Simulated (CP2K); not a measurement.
## Core excitations of anisole

Aim: the absorption lines of gas-phase anisole (C K edge), atom by atom, and how they depend on functional, basis and the core-level correction.

Main program and level: CP2K 2026.2; linear-response TDDFT with core-valence separation, all-electron GAPW.

## (1) The starting structure

Bond lengths: C1–O2 1.422 Å, O2–C3 1.368 Å, C3–C4 1.398 Å, C4–C5 1.396 Å, C5–C6 1.393 Å, C6–C7 1.394 Å, C3–C8 1.396 Å, C7–C8 1.399 Å, C1–H9 1.094 Å, C1–H10 1.095 Å, C1–H11 1.095 Å, C4–H12 1.087 Å, C5–H13 1.087 Å, C6–H14 1.087 Å. Angles: C1–O2–C3 116.8°, O2–C1–H9 107.8°, O2–C1–H10 111.1°, O2–C1–H11 111.1°, H9–C1–H10 107.7°, H9–C1–H11 107.7°, H10–C1–H11 111.2°, O2–C3–C4 114.7°, O2–C3–C8 126.1°, C4–C3–C8 119.2°, C3–C4–C5 120.7°, C3–C4–H12 119.6°, C5–C4–H12 119.7°, C4–C5–C6 119.9°.

## (2) Relaxing the start structure

The start structure is a rough guess, built from the bonding pattern.

run.inp reads:

```
&GLOBAL
  PROJECT mol
  RUN_TYPE GEO_OPT
  PRINT_LEVEL LOW
  PREFERRED_DIAG_LIBRARY SCALAPACK
&END GLOBAL
&MOTION
  &GEO_OPT
    OPTIMIZER BFGS
    MAX_ITER 60
    MAX_FORCE 6.0E-4
    MAX_DR 6.0E-3
    RMS_DR 3.0E-3
  &END GEO_OPT
&END MOTION
&FORCE_EVAL
  &DFT
    BASIS_SET_FILE_NAME BASIS_MOLOPT_UZH
    POTENTIAL_FILE_NAME POTENTIAL_UZH
    CHARGE 0
    &MGRID
      CUTOFF 320
      REL_CUTOFF 40
    &END MGRID
    &SCF
      EPS_SCF 1.0E-6
      MAX_SCF 60
    &END SCF
    &XC
      &XC_FUNCTIONAL PBE
      &END XC_FUNCTIONAL
    &END XC
  &END DFT
  &SUBSYS
    &CELL
      ABC 14 14 14
      PERIODIC XYZ
    &END CELL
    &TOPOLOGY
      &CENTER_COORDINATES
      &END CENTER_COORDINATES
    &END TOPOLOGY
    &COORD
      C    -2.684200    0.141900   -0.213400
      O    -1.603900   -0.583700   -0.786000
      C    -0.349500   -0.286700   -0.328400
      C     0.678300   -1.025400   -0.920900
      C     2.007900   -0.823200   -0.546800
      C     2.318100    0.123300    0.426400
      C     1.298800    0.864200    1.022200
      C    -0.033200    0.660700    0.646600
      H    -3.608600   -0.210000   -0.681600
      H    -2.762400   -0.049200    0.862000
      H    -2.593700    1.213500   -0.419800
      H     0.439400   -1.765100   -1.681000
      H     2.797500   -1.404300   -1.015400
      H     3.352000    0.283500    0.720300
      H     1.539900    1.603300    1.782000
      H    -0.796600    1.257300    1.133900
    &END COORD
    &KIND C
      BASIS_SET TZV2P-MOLOPT-PBE-GTH-q4
      POTENTIAL GTH-PBE-q4
    &END KIND
    &KIND O
      BASIS_SET TZV2P-MOLOPT-PBE-GTH-q6
      POTENTIAL GTH-PBE-q6
    &END KIND
    &KIND H
      BASIS_SET TZV2P-MOLOPT-PBE-GTH-q1
      POTENTIAL GTH-PBE-q1
    &END KIND
  &END SUBSYS
&END FORCE_EVAL
```

Started as:

```console
$ OMP_NUM_THREADS=2 cp2k.psmp -i run.inp -o run.out
```

Numbers of over 12 decimals in the logs are rounded to 6 here.

The log of the run:

```text
 [... set-up and first SCF ...]
    17 DIIS/Diag.  0.97E-06    1.5     0.00000065       -60.5770779778  1.17E-12
  *** SCF run converged in    17 steps ***
  Electronic density on regular grids:        -42.0000000002       -0.0000000002
  Core density on regular grids:               41.9999999970       -0.0000000030
  Total charge density on r-space grids:       -0.0000000032
  Total charge density g-space grids:          -0.0000000032
  Overlap energy of the core charge distribution:               3.94079e-06
[...]
Total charge density on r-space grids:        0.0000000185
  Total charge density g-space grids:           0.0000000185
  Overlap energy of the core charge distribution:               3.60416e-06
  Self energy of the core charge distribution:               -146.114110
  Core Hamiltonian energy:                                     45.006897
  Hartree energy:                                              59.063846
  Exchange-correlation energy:                                -18.535049
  Total energy:                                               -60.578412
 ENERGY| Total FORCE_EVAL ( QS ) energy [hartree]            -60.578412
```

It took 4.1 min on 2 threads of Arm Neoverse V2, shared host; peak memory 1.5 GiB.

The optimisation converged. Bond lengths (Å): C1–O2 1.432, O2–C3 1.377, C3–C4 1.405, C3–C8 1.403, C4–C5 1.393, C5–C6 1.401, C6–C7 1.395, C7–C8 1.401, C–H 1.088 to 1.101.

## (3) C K edge, PBEh(45%), aug-cc-pVDZ

One atom of each bonding pattern is excited: C1 (bonded to O and 3 H), C3 (bonded to 2 C and O), C4 (bonded to 2 C and H), C5 (bonded to 2 C and H) and C6 (bonded to 2 C and H). In this conformer some atoms with the same bonds differ in their surroundings; their lines aren't computed.

run.inp reads:

```
&GLOBAL
  PROJECT mol
  RUN_TYPE ENERGY
  PRINT_LEVEL LOW
  PREFERRED_DIAG_LIBRARY SCALAPACK
&END GLOBAL
&FORCE_EVAL
  &DFT
    BASIS_SET_FILE_NAME EMSL_BASIS_SETS
    POTENTIAL_FILE_NAME POTENTIAL
    AUTO_BASIS RI_XAS MEDIUM
    CHARGE 0
    &MGRID
      CUTOFF 300
      REL_CUTOFF 50
      NGRIDS 5
    &END MGRID
    &QS
      METHOD GAPW
    &END QS
    &POISSON
      PERIODIC NONE
      PSOLVER WAVELET
    &END POISSON
    &SCF
      SCF_GUESS ATOMIC
      EPS_SCF 1.0E-07
      MAX_SCF 60
    &END SCF
    &XC
      &XC_FUNCTIONAL
        &HYB_GGA_XC_PBEH
          _BETA 0.45
        &END HYB_GGA_XC_PBEH
      &END XC_FUNCTIONAL
      &HF
        FRACTION 0.45
        &MEMORY
          MAX_MEMORY 6000
        &END MEMORY
      &END HF
    &END XC
    &XAS_TDP
      &DONOR_STATES
        DEFINE_EXCITED BY_INDEX
        ATOM_LIST 1 3 4 5 6
        STATE_TYPES 1s 1s 1s 1s 1s
        N_SEARCH 8
        LOCALIZE
      &END DONOR_STATES
      TAMM_DANCOFF T
      N_EXCITED 30
      GRID C 150 200
      &KERNEL
        RI_REGION 3
        &XC_FUNCTIONAL
          &HYB_GGA_XC_PBEH
            _BETA 0.45
          &END HYB_GGA_XC_PBEH
        &END XC_FUNCTIONAL
        &EXACT_EXCHANGE
          FRACTION 0.45
        &END EXACT_EXCHANGE
      &END KERNEL
    &END XAS_TDP
    &LOCALIZE
    &END LOCALIZE
  &END DFT
  &SUBSYS
    &CELL
      ABC 15 15 15
      PERIODIC NONE
    &END CELL
    &TOPOLOGY
      &CENTER_COORDINATES
      &END CENTER_COORDINATES
    &END TOPOLOGY
    &COORD
      C    -2.685412    0.146582   -0.211645
      O    -1.606570   -0.587119   -0.802543
      C    -0.338950   -0.303151   -0.345897
      C     0.701879   -1.041159   -0.933627
      C     2.018948   -0.818548   -0.538307
      C     2.319513    0.136635    0.441531
      C     1.281089    0.864716    1.022396
      C    -0.049101    0.653691    0.637884
      H    -3.597293   -0.222347   -0.693411
      H    -2.743902   -0.033789    0.873108
      H    -2.583232    1.227672   -0.396301
      H     0.456109   -1.781904   -1.693694
      H     2.819465   -1.396960   -0.999958
      H     3.350862    0.310178    0.746137
      H     1.496635    1.611218    1.787291
      H    -0.840038    1.234284    1.107036
    &END COORD
    &KIND C
      BASIS_SET aug-cc-pVDZ
      POTENTIAL ALL
    &END KIND
    &KIND O
      BASIS_SET aug-cc-pVDZ
      POTENTIAL ALL
    &END KIND
    &KIND H
      BASIS_SET aug-cc-pVDZ
      POTENTIAL ALL
    &END KIND
  &END SUBSYS
&END FORCE_EVAL
```

The log of the run:

```text
[banner, memory and clock lines left out]
 [... set-up lines ...]
 [... banner ...]
 TOTAL NUMBERS AND MAXIMUM NUMBERS
  Total number of            - Atomic kinds:                                   3
                             - Atoms:                                         16
                             - Shell sets:                                   104
                             - Shells:                                       112
                             - Primitive Cartesian functions:                192
                             - Cartesian basis functions:                    272
                             - Spherical basis functions:                    256
  Maximum angular momentum of the orbital basis functions:                     2
 SCF PARAMETERS         Density guess:                                    ATOMIC
                        max_scf:                                              60
                        max_scf_history:                                       0
                        max_diis:                                              4
                        eps_scf:                                        1.00E-07
                        eps_scf_history:                                0.00E+00
                        eps_diis:                                       1.00E-01
                        eps_eigval:                                     1.00E-05
                        level_shift [a.u.]:                             0.000000
                        Mixing method:                           DIRECT_P_MIXING
                        No outer SCF
 Extrapolation method: initial_guess
 Number of electrons:                                                         58
 Number of occupied orbitals:                                                 29
 Number of molecular orbitals:                                                29
 Number of orbital functions:                                                256
 Number of independent orbital functions:                                    256
 SCF WAVEFUNCTION OPTIMIZATION
  Step     Update method      Time    Convergence         Total energy    Change
     1 P_Mix/Diag. 0.40E+00   31.6     5.69913189      -348.8854180293 -3.49E+02
     2 P_Mix/Diag. 0.40E+00    5.8     3.23050245      -347.6002855141  1.29E+00
     3 P_Mix/Diag. 0.40E+00    5.7     1.89600823      -347.0190241940  5.81E-01
     4 P_Mix/Diag. 0.40E+00    5.8     1.12157100      -346.7427655757  2.76E-01
     5 P_Mix/Diag. 0.40E+00    5.7     0.66290130      -346.6039472471  1.39E-01
     6 P_Mix/Diag. 0.40E+00    5.7     0.39313036      -346.5306417567  7.33E-02
     7 P_Mix/Diag. 0.40E+00    5.7     0.23440215      -346.4903689421  4.03E-02
     8 P_Mix/Diag. 0.40E+00    5.7     0.14610469      -346.4675895562  2.28E-02
     9 P_Mix/Diag. 0.40E+00    5.7     0.09090060      -346.4544410145  1.31E-02
    10 DIIS/Diag.  0.75E-03    5.7     0.05905894      -346.4467477220  7.69E-03
    11 DIIS/Diag.  0.25E-04    5.8     0.00023878      -346.4355103216  1.12E-02
    12 DIIS/Diag.  0.95E-05    5.7     0.00005675      -346.4355103278 -6.18E-09
    13 DIIS/Diag.  0.54E-05    5.7     0.00003445      -346.4355103282 -3.71E-10
    14 DIIS/Diag.  0.98E-06    5.7     0.00000483      -346.4355103283 -1.44E-10
    15 DIIS/Diag.  0.58E-06    5.7     0.00000143      -346.4355103283 -1.63E-11
    16 DIIS/Diag.  0.60E-06    5.7     0.00000042      -346.4355103283 -9.66E-13
    17 DIIS/Diag.  0.20E-06    5.7     0.00000019      -346.4355103283 -5.68E-13
    18 DIIS/Diag.  0.56E-07    5.7     0.00000007      -346.4355103283  1.71E-13
  *** SCF run converged in    18 steps ***
  Electronic density on regular grids:        -43.0804692432       14.9195307568
  Core density on regular grids:               58.0000000000       -0.0000000000
  Hard and soft densities (Lebedev):         -321.2590993163     -306.3395680396
  Total Rho_soft + Rho1_hard - Rho1_soft      -58.0000005199
  Total charge density (r-space):              -0.0000005199
  Total Rho_soft + Rho0_soft (g-space):        -0.0000006164
  Overlap energy of the core charge distribution:               1.33504e-05
  Self energy of the core charge distribution:               -287.983138
  Core Hamiltonian energy:                                    -54.008614
  Hartree energy:                                             108.970732
  Exchange-correlation energy:                                -11.353705
  Hartree-Fock Exchange energy:                               -21.294978
  GAPW| Exc from hard and soft atomic rho1:                   -16.506100
  GAPW| local Eh = 1 center integrals:                        -64.259721
  Total energy:                                              -346.435510
  !===========================================================================!
  !                              XAS TDP                                      !
  !    Starting TDDFPT driven X-rays absorption spectroscopy calculations     !
  !===========================================================================!
  # Create and initialize the XAS_TDP environment
 LOCALIZE| The spread relative to a set of orbitals is computed
 LOCALIZE| Orbitals to be localized: Those with index between          1 and        8
 LOCALIZE| Spread defined by the Berry phase operator
[...]
[... set-up lines ...]
  XAS_TDP| Exact Exchange Kernel: Yes
  EXACT_EXCHANGE| Scale: 0.450
  EXACT_EXCHANGE| Potential : Coulomb
  EXACT_EXCHANGE| EPS_SCREENING: 1.0E-08
  XAS_TDP| Overlap matrix occupation:  1.00
  # Localizing core orbitals for better identification
    Spread Functional     sum_in -w_i ln(|z_in|^2)    sum_in w_i(1-|z_in|^2)
                          sum_in w_i(1-|z_in|^2)/n
    Initial Spread (Berry) :                 0.9277023130        0.9266996586
                                             0.1158374573
    Localization by iterative Jacobi rotation
    Localization  for spin   1 converged in      3 iterations
    Spread Functional     sum_in -w_i ln(|z_in|^2)    sum_in w_i(1-|z_in|^2)
                          sum_in w_i(1-|z_in|^2)/n
    Total Spread (Berry) :                   0.7426164908        0.7420378111
                                             0.0927547264
  # Diagonalize localized MOs wrt the KS matrix in the subspace of each excited
    atom for better donor state identification.
  # Assign the relevant subset of the    8  lowest energy MOs to excited atoms
                    Associated    Associated        Distance to   MO spread (Ang^2)
  Spin  MO index    atom index     atom kind    MO center (Ang)   -w_i ln(|z_ij|^2)
     1         2             3             C          1.060E-04           2.756E-02
     1         3             1             C          9.602E-05           2.756E-02
     1         5             5             C          4.915E-06           2.757E-02
     1         7             4             C          1.524E-05           2.757E-02
     1         8             6             C          3.369E-06           2.757E-02
  # Integrating the xc kernel on the atomic grids ...
      Excited atom, natoms in RI_REGION:
                 1                    8
                 3                   12
                 4                    9
                 5                    9
                 6                    9
  # Computing the RI 3-center Coulomb integrals ...
  # Computing the RI 3-center Exchange integrals for batch    1(/   3) of 2 atoms of kind: C
  # Start of calculations for donor state of type 1s for atom   4 of kind C
    The following localized MO(s) have been associated with the donor state(s)
    based on the overlap with the components of a minimal STO basis:
                                             Spin   MO index     overlap(sum)
                                                1          7          0.97528
    The next best overlap for spin 1 is 0.00000 for MO with index    1
    Mulliken population analysis retricted to the associated MO(s) yields:
                                                  Spin  MO index     charge
                                                     1         7      0.973
    Calculations done:
    First singlet XAS excitation energy (eV):                281.429073
  # Start of calculations for donor state of type 1s for atom   5 of kind C
    The following localized MO(s) have been associated with the donor state(s)
    based on the overlap with the components of a minimal STO basis:
                                             Spin   MO index     overlap(sum)
                                                1          5          0.97783
    The next best overlap for spin 1 is 0.00000 for MO with index    1
    Mulliken population analysis retricted to the associated MO(s) yields:
                                                  Spin  MO index     charge
                                                     1         5      0.976
    Calculations done:
    First singlet XAS excitation energy (eV):                281.439933
  # Computing the RI 3-center Exchange integrals for batch    2(/   3) of 1 atoms of kind: C
  # Start of calculations for donor state of type 1s for atom   6 of kind C
    The following localized MO(s) have been associated with the donor state(s)
    based on the overlap with the components of a minimal STO basis:
                                             Spin   MO index     overlap(sum)
                                                1          8          0.97665
    The next best overlap for spin 1 is 0.00000 for MO with index    1
    Mulliken population analysis retricted to the associated MO(s) yields:
                                                  Spin  MO index     charge
                                                     1         8      0.975
    Calculations done:
    First singlet XAS excitation energy (eV):                281.640526
  # Computing the RI 3-center Exchange integrals for batch    3(/   3) of 2 atoms of kind: C
  # Start of calculations for donor state of type 1s for atom   1 of kind C
    The following localized MO(s) have been associated with the donor state(s)
    based on the overlap with the components of a minimal STO basis:
                                             Spin   MO index     overlap(sum)
                                                1          3          0.99314
    The next best overlap for spin 1 is 0.00000 for MO with index    1
    Mulliken population analysis retricted to the associated MO(s) yields:
                                                  Spin  MO index     charge
                                                     1         3      0.993
    Calculations done:
    First singlet XAS excitation energy (eV):                285.112751
  # Start of calculations for donor state of type 1s for atom   3 of kind C
    The following localized MO(s) have been associated with the donor state(s)
    based on the overlap with the components of a minimal STO basis:
                                             Spin   MO index     overlap(sum)
                                                1          2          0.98157
    The next best overlap for spin 1 is 0.00000 for MO with index    1
    Mulliken population analysis retricted to the associated MO(s) yields:
                                                  Spin  MO index     charge
                                                     1         2      0.980
    Calculations done:
    First singlet XAS excitation energy (eV):                283.187338
  !===========================================================================!
  !     End of TDDFPT driven X-rays absorption spectroscopy calculations      !
  !===========================================================================!
 ENERGY| Total FORCE_EVAL ( QS ) energy [hartree]           -346.435510
```

Run time: 2.6 min. Hardware: 2 threads; peak memory 3.8 GiB.

(Part 1 of 2 ends here.)

[Banner, clock and machine lines of the logs are left out without a mark of their own.]

[Logs are printed without paths, hosts, clocks, repeated set-up lines and the standing remarks that a program may print on its own settings, such as how far it seeks lower states.]

[Hosts, paths, dates, database ids (printed as entryN), source tags and the programs' standing remarks are cut or masked in the printed files.]
